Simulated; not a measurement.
# Stack of Ta2NOF MXene under Ti2CF2 MXene, shifted by two thirds of the diagonal in a perpendicular field

Wanted: the out-of-plane response of the stack of Ta2NOF MXene under Ti2CF2 MXene, shifted by two thirds of the diagonal. A positive field points along +c.

Program: an electronic-structure code. Level of theory: plane-wave DFT, r2SCAN-D4, built-in PAW. Results are calculated unless marked as measured.

## Step 1: Set-up

The cell holds 10 atoms: 3 F, 2 Ta, 1 N, 1 O, 2 Ti and 1 C. Cell: a = 3.127 Å, b = 3.127 Å, c = 54.626 Å, α = 90.0°, β = 90.0°, γ = 120.0°. Regions: layer 1: Ta2NOF MXene, 5 atoms (1 F, 2 Ta, 1 N and 1 O); layer 2: Ti2CF2 MXene, 5 atoms (2 F, 2 Ti and 1 C). Vacuum lies along c.

Coordinates:

```cif
data_structure
_symmetry_space_group_name_H-M 'P 1'
_symmetry_Int_Tables_number 1
_cell_length_a 3.1274
_cell_length_b 3.1274
_cell_length_c 54.6265
_cell_angle_alpha 90.000
_cell_angle_beta 90.000
_cell_angle_gamma 120.000
_cell_volume 462.70
loop_
_atom_site_label
_atom_site_type_symbol
_atom_site_fract_x
_atom_site_fract_y
_atom_site_fract_z
_atom_site_occupancy
F1 F 0.33333 0.66667 0.39175 1
Ta2 Ta 0.66667 0.33333 0.41089 1
N3 N 0.00000 0.00000 0.43367 1
Ta4 Ta 0.33333 0.66667 0.45646 1
O5 O 0.66667 0.33333 0.47872 1
F6 F 0.00000 0.00000 0.52998 1
Ti7 Ti 0.33333 0.66667 0.54672 1
C8 C 0.66667 0.33333 0.56911 1
Ti9 Ti 0.00000 0.00000 0.59151 1
F10 F 0.33333 0.66667 0.60825 1
```

## Step 2: Relaxation

The starting cell is a guess, so the in-plane lattice and the atoms are relaxed first, with the slab cut off from its images along the normal.

Input file input.yaml:

```yaml
crystal:
  lattice:
    - [3.12741, 0.0, 0.0]
    - [-1.563705, 2.708416508, 0.0]
    - [0.0, 0.0, 54.6264651418]
  atoms:
    - { symbol: F, position: [0.3333333333, 0.6666666667, 0.3917515062] }
    - { symbol: Ta, position: [0.6666666667, 0.3333333333, 0.4108888716] }
    - { symbol: "N", position: [0.0, 0.0, 0.4336747726] }
    - { symbol: Ta, position: [0.3333333333, 0.6666666667, 0.4564606735] }
    - { symbol: O, position: [0.6666666667, 0.3333333333, 0.4787233471] }
    - { symbol: F, position: [0.0, 0.0, 0.5299805535] }
    - { symbol: Ti, position: [0.3333333333, 0.6666666667, 0.5467211269], spin: 1.0 }
    - { symbol: C, position: [0.6666666667, 0.3333333333, 0.5691145236] }
    - { symbol: Ti, position: [0.0, 0.0, 0.5915079204], spin: 1.0 }
    - { symbol: F, position: [0.3333333333, 0.6666666667, 0.6082484938] }
  periodic: [true, true, false]
magnetization:
  spin_polarized: true
kpoints:
  mp_grid: { grid: [12, 12, 1] }
hamiltonian:
  xc: r2scan
  dispersion: d4
scf:
  occupations: { method: fermi_dirac, width: 0.05 }
  convergence: { dr2_threshold: 1.0e-09 }
relax:
  f_tol: 0.004
  max_steps: 90
  cell: {}
output:
  write_potential: true
  write_density: true
  volumetric_format: npy
```

The run is started by

```bash
$ dft run input.yaml --threads 8 --pin off --max-ram 12288MiB --backend cpu --events-out ev --progress --plain --runs-dir out
```

Numbers of over 12 decimals in the logs are rounded to 6 here.

The program printed:

```text
Warning: relax.cell: scf.convergence.dr2_threshold = 1e-9 eV is looser than the 2.09910028436e-10 eV advised for a relaxation that steers and ends on the stress (1e-10 eV for each atom of the cell: 10, times the square of relax.cell.stress_2d_tol = 0.05 N/m over 21.8 Å (the atoms' height at the walk's start and 5 Å past either face), 2.291e-2 GPa, over a crystal's default 0.05). What an SCF threshold leaves in a stress goes as its square root, and in the free energy as the threshold itself, and one threshold admits the most on a small cell: [figures from the program's tests cut] Set scf.convergence.dr2_threshold to 2.09910028436e-10 eV or tighter. [rest of the remark cut]
Engine: dft, x86_64-unknown-linux-gnu
Pseudopotentials: kind: paw
Pseudopotential: F, paw, valence charge 7, recommended cutoff 500 eV (meta_gga), F.paw
Pseudopotential: Ta, paw, valence charge 13, recommended cutoff 500 eV (meta_gga), Ta.paw
Pseudopotential: N, paw, valence charge 5, recommended cutoff 500 eV (meta_gga), N.paw
Pseudopotential: O, paw, valence charge 6, recommended cutoff 500 eV (meta_gga), O.paw
Pseudopotential: Ti, paw, valence charge 12, recommended cutoff 500 eV (meta_gga), Ti.paw
Pseudopotential: C, paw, valence charge 4, recommended cutoff 500 eV (meta_gga), C.paw
Functional definition: r2SCAN
  parameter k0 = 0.174
  parameter k1 = 0.065
  parameter a1 = 4.9479
  exchange = r2scan_x(k0 = k0, k1 = k1, a1 = a1)
  correlation = r2scan_c
Crystal: 10 atoms, lattice volume = 462.704 Å³
Basis set: ecut = 500 eV, 11779 PW (Γ), exchange–correlation on 96×96×1600 points (64 copies of the dense FFT grid, shifted against one another)
Bands: 54, of which v1, the nominal top of the filled ones, is band 43 counted from 1 (42 counted from 0)
Symmetry: 6 space group operations
Space group: P3m1 (ITA 156), of the structure as read, at distance tolerance 7.7e-5 Å
Magnetic group: BNS 156.49 (UNI 1279), of the structure as read, at distance tolerance 7.7e-5 Å
k-points: 19 of 144 (time reversal used)
Non-local potential: F, projectors of the file, l = 0: 2, l = 1: 2, l = 2: 1
Non-local potential: Ta, projectors of the file, l = 0: 3, l = 1: 2, l = 2: 2, l = 3: 1
Non-local potential: N, projectors of the file, l = 0: 2, l = 1: 2, l = 2: 1
Non-local potential: O, projectors of the file, l = 0: 2, l = 1: 2, l = 2: 1
Non-local potential: Ti, projectors of the file, l = 0: 3, l = 1: 2, l = 2: 3, l = 3: 1
Non-local potential: C, projectors of the file, l = 0: 2, l = 1: 2, l = 2: 1
PAW form: soft (Blöchl's): semilocal exchange-correlation on the pseudo side does not see the compensation charge
PAW frozen core: F, regenerated for the run's functional (the file was generated under x = pbe(κ = 0.804, μ = 0.219515), c = pbe(β = 0.066725))
PAW frozen core: Ta, regenerated for the run's functional (the file was generated under x = pbe(κ = 0.804, μ = 0.219515), c = pbe(β = 0.066725))
PAW frozen core: N, regenerated for the run's functional (the file was generated under x = pbe(κ = 0.804, μ = 0.219515), c = pbe(β = 0.066725))
PAW frozen core: O, regenerated for the run's functional (the file was generated under x = pbe(κ = 0.804, μ = 0.219515), c = pbe(β = 0.066725))
PAW frozen core: Ti, regenerated for the run's functional (the file was generated under x = pbe(κ = 0.804, μ = 0.219515), c = pbe(β = 0.066725))
PAW frozen core: C, regenerated for the run's functional (the file was generated under x = pbe(κ = 0.804, μ = 0.219515), c = pbe(β = 0.066725))
PAW one-centre angular grid: F, 302 points (default); XC on 160 Gauss nodes
PAW one-centre angular grid: Ta, 590 points (default); XC on 160 Gauss nodes
PAW one-centre angular grid: N, 302 points (default); XC on 160 Gauss nodes
PAW one-centre angular grid: O, 302 points (default); XC on 160 Gauss nodes
PAW one-centre angular grid: Ti, 590 points (default); XC on 160 Gauss nodes
PAW one-centre angular grid: C, 302 points (default); XC on 239 of its mesh's 2573 points in the sphere
Starting moments: Σ|m| = 2 μB on 2 of 10 sites
Initial wavefunctions: pseudopotential atomic-orbital guess
Functional: x = r2scan, c = r2scan; τ floored in thin density (d = 2e-4 eV/Å³)
SCF iter   1: F=—  HF=-28549.820110 eV  |F-HF|=—  |Δ(HF+E_count)|=         —  Δρ=3.87e-2 (↑3.87e-2 ↓3.58e-2)  dr2=1.07e2  dr2_τ=6.86e-1  dr2_m=2.43e-1  M=1.038 μB ∫|m|=1.111 μB  β_m=0.62  ethr=3.10e-3  ⟨swp⟩=11.7  Hψ=13142  notcnv=0
Mixer restart at iter 1: flushing history
preconditioner: auto → LDOS  [metal: Δε(μ)=0.059 eV  Ē_g=10.800 eV  σ=0.050 eV  W_gap=0.28  n_scr=34 (ndim 8)  ℏωp=11.7 eV  f_vac=0.727  D(μ)=3.37/eV (n_scr^D=18)]
spin=Collinear: LDOS preconditioning applied to the charge; magnetization (m = ρ↑ − ρ↓) channel mixes plain (no charge-response kernel on spin).
SCF iter   2: F=—  HF=-28541.779985 eV  |F-HF|=—  |Δ(HF+E_count)|=    8.04e0  Δρ=1.99e-2 (↑1.99e-2 ↓1.89e-2)  dr2=3.42e1  dr2_τ=1.02e-1  dr2_m=4.54e-2  M=0.942 μB ∫|m|=1.047 μB  β_m=1.00  ethr=3.10e-3  ⟨swp⟩=5.7  Hψ=5946  notcnv=0  defer=57  κ⁻¹=1.0e0(r=1)
SCF iter   3: F=—  HF=-28539.556627 eV  |F-HF|=—  |Δ(HF+E_count)|=    2.22e0  Δρ=8.44e-3 (↑8.42e-3 ↓8.44e-3)  dr2=3.10e0  dr2_τ=1.63e-2  dr2_m=5.68e-3  M=0.690 μB ∫|m|=0.858 μB  β_m=1.00  ethr=3.10e-3  ⟨swp⟩=7.6  Hψ=6486  notcnv=0  defer=68  κ⁻¹=2.4e-2(r=2)
SCF iter   4: F=—  HF=-28539.574369 eV  |F-HF|=—  |Δ(HF+E_count)|=   1.77e-2  Δρ=5.74e-3 (↑5.74e-3 ↓5.59e-3)  dr2=9.19e-1  dr2_τ=5.80e-3  dr2_m=3.79e-3  M=0.611 μB ∫|m|=0.763 μB  β_m=1.00  ethr=3.10e-3  ⟨swp⟩=4.3  Hψ=3219  notcnv=0  defer=42  κ⁻¹=2.5e-3(r=3)
SCF iter   5: F=—  HF=-28539.693869 eV  |F-HF|=—  |Δ(HF+E_count)|=   1.20e-1  Δρ=1.85e-3 (↑1.85e-3 ↓1.77e-3)  dr2=1.47e-1  dr2_τ=1.56e-3  dr2_m=4.21e-4  M=0.422 μB ∫|m|=0.552 μB  β_m=0.91  ethr=1.07e-3  ⟨swp⟩=4.5  Hψ=4206  notcnv=0  defer=41  κ⁻¹=1.1e-3(r=4)
SCF iter   6: F=—  HF=-28539.774002 eV  |F-HF|=—  |Δ(HF+E_count)|=         —  Δρ=1.77e-3 (↑1.45e-3 ↓1.77e-3)  dr2=8.98e-2  dr2_τ=5.47e-4  dr2_m=5.13e-3  M=0.228 μB ∫|m|=0.336 μB  β_m=1.00  ethr=1.71e-4  ⟨swp⟩=4.8  Hψ=4462  notcnv=0  defer=42  κ⁻¹=1.1e-3(r=4)
SCF iter   7: F=—  HF=-28539.777590 eV  |F-HF|=—  |Δ(HF+E_count)|=   3.59e-3  Δρ=1.15e-3 (↑9.67e-4 ↓1.15e-3)  dr2=7.19e-2  dr2_τ=2.54e-4  dr2_m=5.91e-4  M=0.182 μB ∫|m|=0.258 μB  β_m=0.75  ethr=1.04e-4  ⟨swp⟩=2.9  Hψ=3397  notcnv=0  defer=36  κ⁻¹=9.5e-5(r=5)
[...]
SCF iter   3: F=—  HF=-28542.230845 eV  |F-HF|=—  |Δ(HF+E_count)|=   1.53e-7  Δρ=1.23e-5 (↑1.23e-5 ↓1.23e-5)  dr2=9.67e-6  dr2_τ=1.15e-7  dr2_m=6.25e-13  M=0.000 μB ∫|m|=0.000 μB  β_m=0.85  ethr=3.89e-9  ⟨swp⟩=1.0  Hψ=2052  notcnv=0  κ⁻¹=6.3e-4(r=2)
SCF iter   4: F=—  HF=-28542.230846 eV  |F-HF|=—  |Δ(HF+E_count)|=   6.64e-7  Δρ=2.70e-6 (↑2.70e-6 ↓2.70e-6)  dr2=6.77e-7  dr2_τ=2.88e-9  dr2_m=4.03e-13  M=0.000 μB ∫|m|=0.000 μB  β_m=1.00  ethr=3.89e-9  ⟨swp⟩=2.8  Hψ=3374  notcnv=0  κ⁻¹=4.8e-5(r=3)
SCF iter   5: F=—  HF=-28542.230846 eV  |F-HF|=—  |Δ(HF+E_count)|=  9.79e-10  Δρ=1.48e-6 (↑1.48e-6 ↓1.48e-6)  dr2=2.40e-7  dr2_τ=7.12e-10  dr2_m=4.34e-14  M=0.000 μB ∫|m|=0.000 μB  β_m=1.00  ethr=7.88e-10  ⟨swp⟩=2.6  Hψ=2879  notcnv=0  κ⁻¹=4.8e-5(r=4)
SCF iter   6: F=—  HF=-28542.230846 eV  |F-HF|=—  |Δ(HF+E_count)|=   1.82e-9  Δρ=3.82e-7 (↑3.82e-7 ↓3.80e-7)  dr2=9.16e-9  dr2_τ=7.62e-11  dr2_m=1.79e-14  M=0.000 μB ∫|m|=0.000 μB  β_m=1.00  ethr=2.79e-10  ⟨swp⟩=3.0  Hψ=3196  notcnv=0  κ⁻¹=2.3e-5(r=5)
SCF iter   7: F=—  HF=-28542.230846 eV  |F-HF|=—  |Δ(HF+E_count)|=   3.11e-9  Δρ=2.17e-7 (↑2.17e-7 ↓2.16e-7)  dr2=1.24e-9  dr2_τ=4.54e-11  dr2_m=1.26e-14  M=0.000 μB ∫|m|=0.000 μB  β_m=1.00  ethr=1.07e-11  ⟨swp⟩=3.2  Hψ=4277  notcnv=0  κ⁻¹=4.9e-6(r=6)
SCF iter   8: F=-28542.230846 eV  HF=-28542.230846 eV  |F-HF|=4.95e-9  |Δ(HF+E_count)|=   3.02e-9  Δρ=1.03e-7 (↑1.02e-7 ↓1.03e-7)  dr2=7.10e-11  dr2_τ=6.08e-12  dr2_m=1.04e-14  M=0.000 μB ∫|m|=0.000 μB  ethr=1.16e-12  ⟨swp⟩=13.3  Hψ=17792  notcnv=0
the starting moments were not kept: the SCF closed with an absolute magnetisation of 3.7e-7 μB, where they sum to 2 μB in size (2 sites). That is at most 0.1 of that sum. Measured as dr2_m measures the in/out step, that magnetisation stands 3.1e-14 eV from none, at or under the dr2_threshold of 1.0e-9 eV: it is no larger than a step whose dr2_m would equal this threshold.
SCF 9 converged in 8 iterations: F = -28542.230846 eV  dr2 = 7.10e-11
relax step   9: F+E_penalty+E_count = -28542.23084553 eV  Δ(F+E_penalty+E_count) = +1.626e-3 eV  max|allowed force component| = 2.276e-3 eV/Å  Δτ_max = 0.0000 Å  P = +0.002 N/m  Ω = 454.145 Å³  fix = [c, alpha, beta]  reactions: c +0.000 N/m  stress off target by 2.48e-3 N/m on what of the cell is left free  SCF on the basis re-selected at this cell (its energy is not comparable with the rows above)  (8 SCF iters)
basis re-selected at this cell: Δ(F+E_penalty+E_count) = +1.626e-3 eV, ΔP = +0.006 N/m vs the last step (what re-selecting the basis moved, of the pressure what is left beyond the Pulay correction that the steps carried, after the strain that the cell walked since its last selection, with what the two solves' SCF thresholds leave and, on support functions, any second-order correction that the steps lacked; it is no m [...]
WARN: The output density's exchange-correlation potential varies sharply where the density is thin. Do not read a vacuum level from v_tot or v_xc, or from such a field of the output density. On a cell that repeats whose density bears no net charge and no dipole along the vacuum's axis use v_es (v_loc + v_h of the components); under efield.dipole_correction with no amplitude use v_es + v_field, which holds any externa [...]
SCF converged after 8 iterations
Stability not checked: this state was not tested for a lower state beside it, because the mixer in use, unlike msr1, does not test its closes by its own steps (another_mixer; see scf.mixing.algorithm and scf.lower_state_search)
Magnetization: 0.0000 μB (43.0000 up, 43.0000 down)
Absolute magnetization: 0.0000 μB (∫|ρ↑−ρ↓|, with the PAW one-centre terms)
Spin contamination: 0.0000 ħ² per cell (⟨S²⟩ above its minimum at these occupations)
Per-site moments (μB) at R_I (Å): [(-1.461344320014665e-9, 0.942297), (2.2216039226373516e-9, 0.858491), (4.764057292682837e-10, 0.858491), (2.000845212000178e-10, 0.858291), (-2.8614250863631457e-9, 0.858291), (4.321172065554212e-9, 0.889316), (1.1141095039852123e-7, 0.871372), (-2.693816519971416e-8, 0.870895), (1.2259717188117598e-7, 0.870895), (3.5749036466991664e-9, 0.892045)]
Free energy (F): -28542.230846 eV
Harris-Foulkes:  -28542.230846 eV  (|F-HF|=4.95e-9)
Internal energy: -28542.203186 eV  (E = F + TS)
E sigma→0 (E₀):  -28542.217016 eV
Entropy (-TS):   -0.027660 eV (-2.766 meV/atom)
Fermi energy:    -4.227481 eV
--- Per-component energies (eV) ---
  E_band       = -2287.244580
  E_kinetic    = 2314.009864
  E_local      = -742438.915977  (includes V_loc(G=0)·N_el)
  E_nonlocal   = 380.407311
  E_hartree    = 369784.555423
  E_xc         = -1018.676659
  E_vxc        = -1321.952543  (∫ρ·V_xc dr)
  E_paw        = -19957.978850  (= ΣΔE_a)
  E_vpaw       = -871.701832  (= ΣTr[D̂ρ^β])
  E_aug_tail   = 0.004570  (compensation charges beyond the density's cutoff)
  E_vtau       = 81.792810  (kinetic-family band-sum trace: ∫τ·v_τ [+ j·A + Jᵃ·Aᵃ] dr)
  E_ewald      = 362397.212275
  E_disp       = -0.621213  (pairwise vdW)
  E_core_change = -2.199929  (= ΣΔE_core)
  E_smearing   = -0.027660  (= −TS)
  E_closure    = -0.000000  (closes the sum)
  Σ components = -28542.230846   (vs F -28542.230846, Δ=0.00e0)
--- Forces (eV/Å), atoms counted from 1 ---
  atom   1  F     -0.00000000     0.00000000    -0.00033706
  atom   2  Ta     0.00000000     0.00000000     0.00086526
  atom   3  N     -0.00000000     0.00000000    -0.00034689
  atom   4  Ta     0.00000000     0.00000000    -0.00226938
  atom   5  O      0.00000000     0.00000000     0.00152833
  atom   6  F      0.00000000     0.00000000     0.00047525
  atom   7  Ti     0.00000000     0.00000000     0.00004736
  atom   8  C      0.00000000     0.00000000    -0.00034405
  atom   9  Ti     0.00000000     0.00000000     0.00060501
  atom  10  F      0.00000000     0.00000000    -0.00016192
  max |Σ_I F_I| component: 6.19e-5 eV/Å
--- 2D stress c σ (N/m, compression-positive) ---
        0.002485       0.000000       0.000000
        0.000000       0.002485       0.000000
        0.000000       0.000000       0.000000
  P = ½ c Tr σ = 0.0025 N/m
--- Band table (eV; the first three rows and the last of 38) ---
  k-point 0 ↑: bands = [... 39 lower, -7.1196, -5.9025, -5.9025, -4.9373, -4.3374, -4.3374, -3.7964, -3.1764, ... 7 higher]
  k-point 1 ↑: bands = [... 39 lower, -7.1763, -6.1148, -5.7390, -4.8981, -4.4308, -4.2120, -3.7476, -3.1233, ... 7 higher]
  k-point 2 ↑: bands = [... 39 lower, -7.2971, -6.5682, -5.2646, -4.8836, -4.7437, -3.8822, -3.5470, -3.0436, ... 7 higher]
  k-point 18 ↓: bands = [... 39 lower, -7.8052, -5.3386, -5.0666, -4.5546, -3.8273, -3.3021, -3.2880, -2.2759, ... 7 higher]
  the weakly bound empty levels are not read free of the cell's end (no_gap_told)
--- Relaxed structure (8 steps of the walk, 8 accepted, 1 SCFs on fresh bases) ---
  F+E_penalty+E_count = -28542.23084553 eV   max|allowed force component| = 2.276e-3 eV/Å   (the final SCF, on the basis selected at the relaxed cell)
  cell:  # Å, volume = 454.1448 Å³
    - [3.098349, -1.0754847370639254e-18, 0]
    - [-1.549174, 2.683249, 0]
    - [0, 0, 54.6264651418]
  atoms:
    - { symbol: F, position: [0.333333, 0.666667, 0.391774] }
    - { symbol: Ta, position: [0.666667, 0.333333, 0.417781] }
    - { symbol: N, position: [-1.5265580832808387e-17, -1.3877787807812261e-17, 0.437253] }
    - { symbol: Ta, position: [0.333333, 0.666667, 0.459214] }
    - { symbol: O, position: [0.666667, 0.333333, 0.478668] }
    - { symbol: F, position: [-3.4088548194445255e-17, -1.3877787807814207e-17, 0.523852] }
    - { symbol: Ti, position: [0.333333, 0.666667, 0.545881] }
    - { symbol: C, position: [0.666667, 0.333333, 0.566449] }
    - { symbol: Ti, position: [-3.0990352192240454e-17, -1.3877787807813811e-17, 0.586977] }
    - { symbol: F, position: [0.333333, 0.666667, 0.609222] }
```

The job ended after 5.4 min (8 threads of Intel Xeon at 2.60GHz (Ice Lake), shared host; peak memory 3.1 GiB; 41 min of CPU time).

Step by step:

| step | energy less that of the first step (eV) | largest force component (eV/Å) | volume (Å³) |
| --- | --- | --- | --- |
| 1 | 0.0000 | 6.8174 | 462.70 |
| 2 | -2.1212 | 1.7794 | 458.98 |
| 3 | -2.4165 | 0.7209 | 446.96 |
| 4 | -2.4534 | 0.2181 | 454.01 |
| 5 | -2.4556 | 0.0549 | 454.69 |
| 6 | -2.4559 | 0.0355 | 454.11 |
| 7 | -2.4560 | 0.0129 | 454.17 |
| 8 | -2.4560 | 0.0022 | 454.14 |
| 9* | -2.4544 | 0.0023 | 454.14 |

Relaxation steps marked * repeat the geometry before them on a plane-wave basis chosen anew for their cell, so energy and pressure can jump there.

The run keeps the 6 symmetry operations that it works with, so distortions that break them were not tested.

| cell as run | before | after | change |
| --- | --- | --- | --- |
| a (Å) | 3.127 | 3.098 | -0.9 % |
| b (Å) | 3.127 | 3.098 | -0.9 % |

The atoms that moved most (Å, along periodic axes as changes of fractional coordinates times the final cell, across vacuum about the mean position):

| atom | dx | dy | dz | length |
| --- | --- | --- | --- | --- |
| Ta2 | 0.000 | 0.000 | 0.376 | 0.376 |
| F6 | 0.000 | 0.000 | -0.335 | 0.335 |
| Ti9 | 0.000 | 0.000 | -0.247 | 0.247 |
| N3 | 0.000 | 0.000 | 0.195 | 0.195 |
| Ta4 | 0.000 | 0.000 | 0.150 | 0.150 |
| C8 | 0.000 | 0.000 | -0.146 | 0.146 |
| F10 | 0.000 | 0.000 | 0.053 | 0.053 |
| Ti7 | 0.000 | 0.000 | -0.046 | 0.046 |

Final coordinates:

```cif
data_structure
_symmetry_space_group_name_H-M 'P 1'
_symmetry_Int_Tables_number 1
_cell_length_a 3.0983
_cell_length_b 3.0983
_cell_length_c 54.6265
_cell_angle_alpha 90.000
_cell_angle_beta 90.000
_cell_angle_gamma 120.000
_cell_volume 454.14
loop_
_atom_site_label
_atom_site_type_symbol
_atom_site_fract_x
_atom_site_fract_y
_atom_site_fract_z
_atom_site_occupancy
F1 F 0.33333 0.66667 0.39177 1
Ta2 Ta 0.66667 0.33333 0.41778 1
N3 N 0.00000 0.00000 0.43725 1
Ta4 Ta 0.33333 0.66667 0.45921 1
O5 O 0.66667 0.33333 0.47867 1
F6 F 0.00000 0.00000 0.52385 1
Ti7 Ti 0.33333 0.66667 0.54588 1
C8 C 0.66667 0.33333 0.56645 1
Ti9 Ti 0.00000 0.00000 0.58698 1
F10 F 0.33333 0.66667 0.60922 1
```

Numbers from this step:

| Property | Result |
| --- | --- |
| energy at zero smearing | -28542.2170 eV |

The lattice constant a goes from 3.127 to 3.098 Å.

[end of part 1 of 3]

[Logs are printed without paths, hosts, clocks, repeated set-up lines and the standing remarks that a program may print on its own settings, such as how far it seeks lower states.]

[Hosts, paths, dates, database ids (printed as entryN), source tags and the programs' standing remarks are cut or masked in the printed files.]

[Maps of the electrostatic potential energy from the program leave out the sawtooth potential of an applied field or a dipole correction, so their vacuum need not be flat; planar profiles and work functions include it.]
